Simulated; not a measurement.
# KF (model cell, started as layered BN type): phonons and vibrational spectra

The cell of KF (model cell, started as layered BN type) is at rest. What are its phonons? After the zone centre comes a 2×2×2 q mesh on a 6×6×4 k mesh.

Main program and level: unnamed code; DFT PBE, scalar-relativistic, plane waves, PAW.

The structure was built from a prototype and need not be the compound's stable phase.

**1. Set-up**

Symmetry: P6_3/mmc, No. 194, hexagonal system. The conventional cell has a = 4.549 Å, b = 4.549 Å, c = 5.373 Å, α = 90.00°, β = 90.00°, γ = 120.00°. Nearest to K lie 5 F at 2.63 to 2.69 Å. Nearest to F lie 5 K at 2.63 to 2.69 Å. Farther neighbours and most contacts between anions are not listed.

**2. Zone-centre response**

The cell comes from relaxations at this level that are not shown. The zone centre comes first: it holds the modes that light can see, as far as symmetry allows. The response to a homogeneous field gives the Born charges and the dielectric tensor, and its change with displacement the Raman tensors.

File input.yaml:

```yaml
crystal:
  lattice:
    - [4.5488216422, -3.0408e-06, 0.0]
    - [-2.2744081877, 3.9393966199, 0.0]
    - [0.0, 0.0, 5.3731241609]
  atoms:
    - { symbol: K, position: [0.3333333333, 0.6666666667, 0.25] }
    - { symbol: K, position: [0.6666666667, 0.3333333333, 0.75] }
    - { symbol: F, position: [0.6666666667, 0.3333333333, 0.25] }
    - { symbol: F, position: [0.3333333333, 0.6666666667, 0.75] }
kpoints:
  mp_grid: { grid: [6, 6, 4] }
hamiltonian:
  xc: pbe
scf:
  occupations: { method: fixed }
output:
  eigenvalues: true
phonons:
  method: dfpt
  dielectric: true
  rigid_motions: translations
  raman: true
```

The run is started by

```
dft run input.yaml --threads 4 --pin off --max-ram 7168MiB --backend cpu --events-out ev --progress --plain --runs-dir out
```

Numbers of over 12 decimals in the logs are rounded to 6 here.

Output:

```text
Engine: dft, aarch64-unknown-linux-gnu
Pseudopotentials: kind: paw
Pseudopotential: K, paw, valence charge 9, recommended cutoff 420 eV (normal), K.paw
Pseudopotential: F, paw, valence charge 7, recommended cutoff 420 eV (normal), F.paw
Functional definition: PBE
  parameter kappa = 0.804
  parameter beta = 0.066725
  exchange = pbe_x(kappa = kappa, mu = beta*pi^2/3)
  correlation = pbe_c(beta = beta)
Crystal: 4 atoms, lattice volume = 96.284 Å³
Basis set: ecut = 420 eV, 1859 PW (Γ), exchange–correlation on 64×64×72 points (8 copies of the dense FFT grid, shifted against one another)
Bands: 20, of which v1, the nominal top of the filled ones, is band 16 counted from 1 (15 counted from 0)
Symmetry: 24 space group operations
k-points: 47 of 144 (irreducible under 2 space group operations, time reversal used)
Non-local potential: K, projectors of the file, l = 0: 3, l = 1: 2, l = 2: 2
Non-local potential: F, projectors of the file, l = 0: 2, l = 1: 2, l = 2: 1
PAW form: soft (Blöchl's): semilocal exchange-correlation on the pseudo side does not see the compensation charge
PAW one-centre angular grid: K, 110 points (default); XC on 64 Gauss nodes
PAW one-centre angular grid: F, 110 points (default); XC on 64 Gauss nodes
Initial density: superposition of atomic densities (neutral atoms: chi_scale 0, normalization atom), corrected by the library's trained network
Initial wavefunctions: pseudopotential atomic-orbital guess
Functional: x = pbe(κ = 0.804, μ = 0.219515), c = pbe(β = 0.066725)
SCF iter   1: F=—  HF=-4697.464806 eV  |F-HF|=—  |Δ(HF+E_count)|=         —  Δρ=5.74e-4  dr2=3.90e-4  ethr=1.77e-3  ⟨swp⟩=4.9  Hψ=4025  notcnv=0  defer=91
preconditioner: auto → Resta (q_TF=auto, 2.271 Å⁻¹)  ε∞=2.6  [insulator: Δε(μ)=5.237 eV  Ē_g=15.792 eV  n_scr=20 (ndim 8)  ℏωp=20.0 eV  f_vac=0.274  ε∞_Penn≈2.6]
SCF iter   2: F=—  HF=-4697.464237 eV  |F-HF|=—  |Δ(HF+E_count)|=   5.69e-4  Δρ=3.87e-4  dr2=1.12e-4  ethr=1.22e-6  ⟨swp⟩=2.6  Hψ=2191  notcnv=0  defer=94
SCF iter   3: F=—  HF=-4697.464531 eV  |F-HF|=—  |Δ(HF+E_count)|=   2.94e-4  Δρ=1.58e-4  dr2=4.10e-5  ethr=3.50e-7  ⟨swp⟩=2.0  Hψ=1322  notcnv=0  defer=93
SCF iter   4: F=—  HF=-4697.464678 eV  |F-HF|=—  |Δ(HF+E_count)|=   1.46e-4  Δρ=4.15e-5  dr2=1.85e-6  ethr=1.28e-7  ⟨swp⟩=2.0  Hψ=1558  notcnv=0  defer=92
SCF iter   5: F=—  HF=-4697.464680 eV  |F-HF|=—  |Δ(HF+E_count)|=   2.04e-6  Δρ=2.12e-5  dr2=2.20e-7  ethr=5.79e-9  ⟨swp⟩=2.1  Hψ=1586  notcnv=0  defer=46
SCF iter   6: F=—  HF=-4697.464681 eV  |F-HF|=—  |Δ(HF+E_count)|=   1.02e-6  Δρ=3.92e-6  dr2=1.12e-8  ethr=6.87e-10  ⟨swp⟩=2.0  Hψ=1720  notcnv=0  defer=58
SCF iter   7: F=—  HF=-4697.464681 eV  |F-HF|=—  |Δ(HF+E_count)|=   1.40e-9  Δρ=7.86e-7  dr2=5.90e-10  ethr=3.51e-11  ⟨swp⟩=2.1  Hψ=1472  notcnv=0  defer=58
SCF iter   8: F=-4697.464681 eV  HF=-4697.464681 eV  |F-HF|=8.19e-12  |Δ(HF+E_count)|=  2.06e-10  Δρ=1.79e-7  dr2=1.68e-11  ethr=1.00e-12  ⟨swp⟩=9.4  Hψ=6177  notcnv=0
SCF 1 converged in 8 iterations: F = -4697.464681 eV  dr2 = 1.68e-11
  greatest PAW one-centre occupation: 0.987 electrons in one spin orbital (limit 2), on the K atom at site 1 (counted from 0), in its partial waves of l = 0
DFPT response loops at Γ: preconditioner auto → none (the input reference at scf.mixing.eps_inf says where Resta's filter doesn't serve); β = 0.50; Broyden in place of MSR1
── the response to a field inside a basis, on 6×6×4 k-points: an SCF that follows is theirs, and a resumed run solves both again ──
Bands: 17, of which v1, the nominal top of the filled ones, is band 16 counted from 1 (15 counted from 0)
k-points: 24 of 144 (irreducible under 8 space group operations)
Initial density: handed on by an earlier stage of this run
Initial wavefunctions: pseudopotential atomic-orbital guess (no wavefunctions were taken with the density)
Eigensolver: Dense (24 Hₖ)
SCF iter   1: F=—  HF=-4697.462567 eV  |F-HF|=—  |Δ(HF+E_count)|=         —  Δρ=3.51e-4  dr2=2.59e-5  ethr=1.00e-1
preconditioner: auto → Resta (q_TF=auto, 2.271 Å⁻¹)  ε∞=3.1  [insulator: Δε(μ)=5.539 eV  Ē_g=13.929 eV  n_scr=20 (ndim 8)  ℏωp=20.0 eV  f_vac=0.275  ε∞_Penn≈3.1]
SCF iter   2: F=—  HF=-4697.462561 eV  |F-HF|=—  |Δ(HF+E_count)|=   6.56e-6  Δρ=1.19e-4  dr2=8.49e-6  ethr=8.09e-8
SCF iter   3: F=—  HF=-4697.462560 eV  |F-HF|=—  |Δ(HF+E_count)|=   1.08e-6  Δρ=6.71e-5  dr2=9.31e-7  ethr=2.65e-8
SCF iter   4: F=—  HF=-4697.462559 eV  |F-HF|=—  |Δ(HF+E_count)|=   1.73e-7  Δρ=2.31e-6  dr2=4.80e-9  ethr=2.91e-9
SCF iter   5: F=—  HF=-4697.462559 eV  |F-HF|=—  |Δ(HF+E_count)|=  1.60e-10  Δρ=4.07e-7  dr2=3.35e-10  ethr=1.50e-11
SCF iter   6: F=-4697.462559 eV  HF=-4697.462559 eV  |F-HF|=7.28e-12  |Δ(HF+E_count)|=  7.09e-11  Δρ=1.10e-7  dr2=1.84e-11  ethr=1.05e-12
SCF 1 converged in 6 iterations: F = -4697.462559 eV  dr2 = 1.84e-11
  greatest PAW one-centre occupation: 0.987 electrons in one spin orbital (limit 2), on the K atom at site 0 (counted from 0), in its partial waves of l = 0
DFPT response loops at Γ: mixed as the last ones told, above
DFPT response loops at Γ: mixed as the last ones told, above
DFPT response loops at Γ: mixed as the last ones told, above
SCF converged after 8 iterations
Free energy (F): -4697.464681 eV
Harris-Foulkes:  -4697.464681 eV  (|F-HF|=8.19e-12)
Internal energy: -4697.464681 eV  (E = F + TS)
E sigma→0 (E₀):  -4697.464681 eV
Fermi energy:    -0.051894 eV
--- Per-component energies (eV) ---
  E_band       = -301.936726
  E_kinetic    = 923.409654
  E_local      = -2652.949626  (includes V_loc(G=0)·N_el)
  E_nonlocal   = 171.810407
  E_hartree    = 991.285415
  E_xc         = -432.490073
  E_vxc        = -537.552659  (∫ρ·V_xc dr)
  E_paw        = -1964.235819  (= ΣΔE_a)
  E_vpaw       = -189.229327  (= ΣTr[D̂ρ^β])
  E_aug_tail   = 0.004112  (compensation charges beyond the density's cutoff)
  E_ewald      = -1734.298752
  E_smearing   = -0.000000  (= −TS)
  E_closure    = -0.000000  (closes the sum)
  Σ components = -4697.464681   (vs F -4697.464681, Δ=0.00e0)
--- Band table (eV; the first three rows and the last of 47) ---
  k-point 0: bands = [... 12 lower, -0.3274, -0.3274, -0.2329, -0.0519, 5.1907, 9.6054, 10.3228, 10.3228]
  k-point 1: bands = [... 12 lower, -0.3444, -0.3408, -0.3408, -0.2730, 5.6449, 8.3010, 10.3520, 10.3520]
  k-point 2: bands = [... 12 lower, -0.3543, -0.3543, -0.3543, -0.3543, 6.7683, 6.7683, 10.6886, 10.6886]
  k-point 46: bands = [... 12 lower, -0.2872, -0.2563, -0.2401, -0.1690, 7.2445, 8.3414, 9.3940, 10.1887]
--- Phonons (Γ-DFPT): 4 representative perturbations + reference, on 47 of 144 k-points (Σ response iterations 14) ---
  k mesh reduced under 2 symmetry operations, with k and −k counted as one. Each operation leaves every solved perturbation unchanged. A smaller set is not considered because the run solves the response to a homogeneous field
  ASR residual: 4.213e-4 → 0.000e0 eV/Å²; symmetrization residual: 7.584e-5 eV/Å²
  ASR residual per site (eV/Å²): 4.21e-4 4.21e-4 2.02e-4 2.02e-4
  Γ frequencies (cm⁻¹): 0.00 0.00 0.00 91.30 91.30 154.60 171.89 192.79 192.79 194.62 194.69 194.69
  ε∞ (high-frequency dielectric tensor):
        1.769764    -0.000000     0.000000
       -0.000000     1.769764     0.000000
        0.000000     0.000000     1.807477
  ε⁰ (static dielectric tensor: ions relaxed, cell fixed):
        4.140340    -0.000000    -0.000000
       -0.000000     4.140340    -0.000000
       -0.000000    -0.000000     5.385965
  ε⁰ − ε∞ (ionic part):
        2.370576    -0.000000    -0.000000
       -0.000000     2.370576    -0.000000
       -0.000000    -0.000000     3.578487
  softest optical mode at Γ: 91.30 cm⁻¹; the repairs (sum rule, projections) moved no ω² at Γ by more than (3.99 cm⁻¹)²
  Born effective charges Z* (e; rows j = field, columns β = displacement):
    site 0:
         1.06019   -0.00000    0.00000
        -0.00000    1.06019    0.00000
         0.00000    0.00000    1.15002
    site 1:
         1.06019   -0.00000    0.00000
        -0.00000    1.06019    0.00000
         0.00000    0.00000    1.15002
    site 2:
        -1.06019    0.00000    0.00000
         0.00000   -1.06019    0.00000
         0.00000    0.00000   -1.15002
    site 3:
        -1.06019    0.00000    0.00000
         0.00000   -1.06019    0.00000
         0.00000    0.00000   -1.15002
  Z* charge neutrality: 4.437e-5 e pre-enforcement
  k-mesh period / interband length: 21.5 Å / 0.93 Å = 23.05 at k = (0.0000, 0.0000, 0.0000), direct gap 5.243 eV — 14 or more, which is no proof of convergence
  Raman tensors (in the event stream and the table raman_tensors.tsv): an entry may err by 4.9e-4 Å², one of the second-order susceptibility by 6.0e-21 pm/V (basis, points and sum rule); their sum over the sites missed zero by 2.220e-16 Å² ahead of its enforcement
  optical modes at Γ without the LO–TO term, one row a degenerate level:
      ω (cm⁻¹)  modes    IR ((D/Å)²/amu)  static Raman (Å⁴/amu)  depolarisation
         91.30      2             0.0000                 0.0215           0.750
        154.60      1             0.0000                 0.0000               —
        171.89      1             4.7728                 0.0000               —
        192.79      2             0.0000                 1.3999           0.750
        194.62      1             0.0000                 0.0000               —
        194.69      2             8.1127                 0.0000               —
  optical modes at Γ + LO–TO along q̂ = [1.0000, 0.0000, 0.0000]:
      ω (cm⁻¹)  modes    IR ((D/Å)²/amu)  static Raman (Å⁴/amu)  depolarisation
         91.30      2             0.0000                 0.0215           0.750
        154.60      1             0.0000                 0.0000               —
        171.89      1             4.7728                 0.0000               —
        192.79      2             0.0000                 1.3999           0.750
        194.62      1             0.0000                 0.0000               —
        194.69      1             4.0564                 0.0000               —
        297.79      1             4.0564                 0.0000               —
  optical modes at Γ + LO–TO along q̂ = [0.0000, 1.0000, 0.0000]:
      ω (cm⁻¹)  modes    IR ((D/Å)²/amu)  static Raman (Å⁴/amu)  depolarisation
         91.30      2             0.0000                 0.0215           0.750
        154.60      1             0.0000                 0.0000               —
        171.89      1             4.7728                 0.0000               —
        192.79      2             0.0000                 1.3999           0.750
        194.62      1             0.0000                 0.0000               —
        194.69      1             4.0564                 0.0000               —
        297.79      1             4.0564                 0.0000               —
  optical modes at Γ + LO–TO along q̂ = [0.0000, 0.0000, 1.0000]:
      ω (cm⁻¹)  modes    IR ((D/Å)²/amu)  static Raman (Å⁴/amu)  depolarisation
         91.30      2             0.0000                 0.0215           0.750
        154.60      1             0.0000                 0.0000               —
        192.79      2             0.0000                 1.3999           0.750
        194.62      1             0.0000                 0.0000               —
        194.69      2             8.1127                 0.0000               —
        296.71      1             4.7728                 0.0000               —
```

The job ended after 90 s (4 threads of Arm Neoverse V1, shared host; peak memory 1.1 GiB; 5.9 min of CPU time).

A gap read on the k-mesh alone can miss the band edges.

Numbers from this step:

- gap on the k-mesh: 5.243 eV
- volume per atom: 24.07 Å³
- sum-rule residual before enforcement: 4.21e-4 eV/Å²
- miss of the charge sum rule: 4.44e-5 e
- point group: 6/mmm
- highest optical mode at the zone centre (no LO-TO term): 194.7 cm⁻¹
- lowest optical zone-centre mode: 91.3 cm⁻¹
- mean high-frequency dielectric constant: 1.782
- largest Born charge (third of the trace): 1.090 e
- mean static dielectric constant: 4.556
- top of the zone-centre spectrum with the field: 297.8 cm⁻¹

Without the LO-TO term. Patterns of degenerate modes are one choice out of their space. The modes at Γ (shares of kinetic energy by element, %):

```
mode  frequency (cm⁻¹)  symmetry  K %  F %
   1               0.0  acoustic   67   33
   2               0.0  acoustic   67   33
   3               0.0  acoustic   67   33
   4              91.3       E2g   71   29
   5              91.3       E2g   71   29
   6             154.6       B1g   87   13
   7             171.9       A2u   33   67
   8             192.8       E2g   29   71
   9             192.8       E2g   29   71
  10             194.6       B1g   13   87
  11             194.7       E1u   33   67
  12             194.7       E1u   33   67
```

Displacements in mode 4 (91.3 cm⁻¹), the largest set to 1:
```
K1   0.00  1.00  0.00
K2   0.00 -1.00  0.00
F3   0.00  0.93  0.00
F4   0.00 -0.93  0.00
```

Displacements in mode 9 (192.8 cm⁻¹), the largest set to 1:
```
K1   0.00 -0.45  0.00
K2   0.00  0.45  0.00
F3   0.00  1.00  0.00
F4   0.00 -1.00  0.00
```

Optical modes at the zone centre, without and with the macroscopic field of the longitudinal modes; each column is sorted by frequency, so a row need not hold one and the same mode. Modes with and without the field, by row:

```
rank among optical modes  no field (cm⁻¹)  q along (1, 0, 0) (cm⁻¹)  q along (0, 0, 1) (cm⁻¹)
                       1             91.3                      91.3                      91.3
                       2             91.3                      91.3                      91.3
                       3            154.6                     154.6                     154.6
                       4            171.9                     171.9                     192.8
                       5            192.8                     192.8                     192.8
                       6            192.8                     192.8                     194.6
                       7            194.6                     194.6                     194.7
                       8            194.7                     194.7                     194.7
                       9            194.7                     297.8                     296.7
```

Born charge (rows field, columns displacement) (e), principal values of the symmetric part by kind of site:

```
atom  atoms with these values    low  middle   high   mean
  K1                        2   1.06    1.06   1.15   1.09
  F3                        2  -1.15   -1.06  -1.06  -1.09
```

In full for K1:

```
1.06 0.00 0.00
0.00 1.06 0.00
0.00 0.00 1.15
```

High-frequency dielectric tensor:

```
1.77 0.00 0.00
0.00 1.77 0.00
0.00 0.00 1.81
```

Static dielectric tensor (ions relaxed, fixed cell):

```
4.14 0.00 0.00
0.00 4.14 0.00
0.00 0.00 5.39
```

Transverse modes. Infrared lines, with heights relative to the strongest:

```
position (cm⁻¹)  lines merged  relative intensity
             91             1                 0.0
            155             1                 0.0
            172             1                  59
            193             1                 0.0
            195             2                 100
```

Activity x (w_L - w)^4 (n + 1)/w, 532 nm, 300 K; modes without the macroscopic field alone. Lines of the Raman spectrum (strongest = 100):

```
position (cm⁻¹)  lines merged  relative intensity
             91             1                 5.6
            155             1                 0.0
            172             1                 0.0
            193             1                 100
            195             2                 0.0
```

Before it was imposed, the acoustic sum rule was missed by 4.2e-4 eV/Å² and the charge sum rule by 4.4e-5 e. Small misses are needed for a sound result but don't prove that mesh and cutoff are converged. The lowest optical mode is real, 91.3 cm⁻¹.

(Continued in part 2 of 2.)

[Logs are printed without paths, hosts, clocks, repeated set-up lines and the standing remarks that a program may print on its own settings, such as how far it seeks lower states.]

[Hosts, paths, dates, database ids (printed as entryN), source tags and the programs' standing remarks are cut or masked in the printed files.]
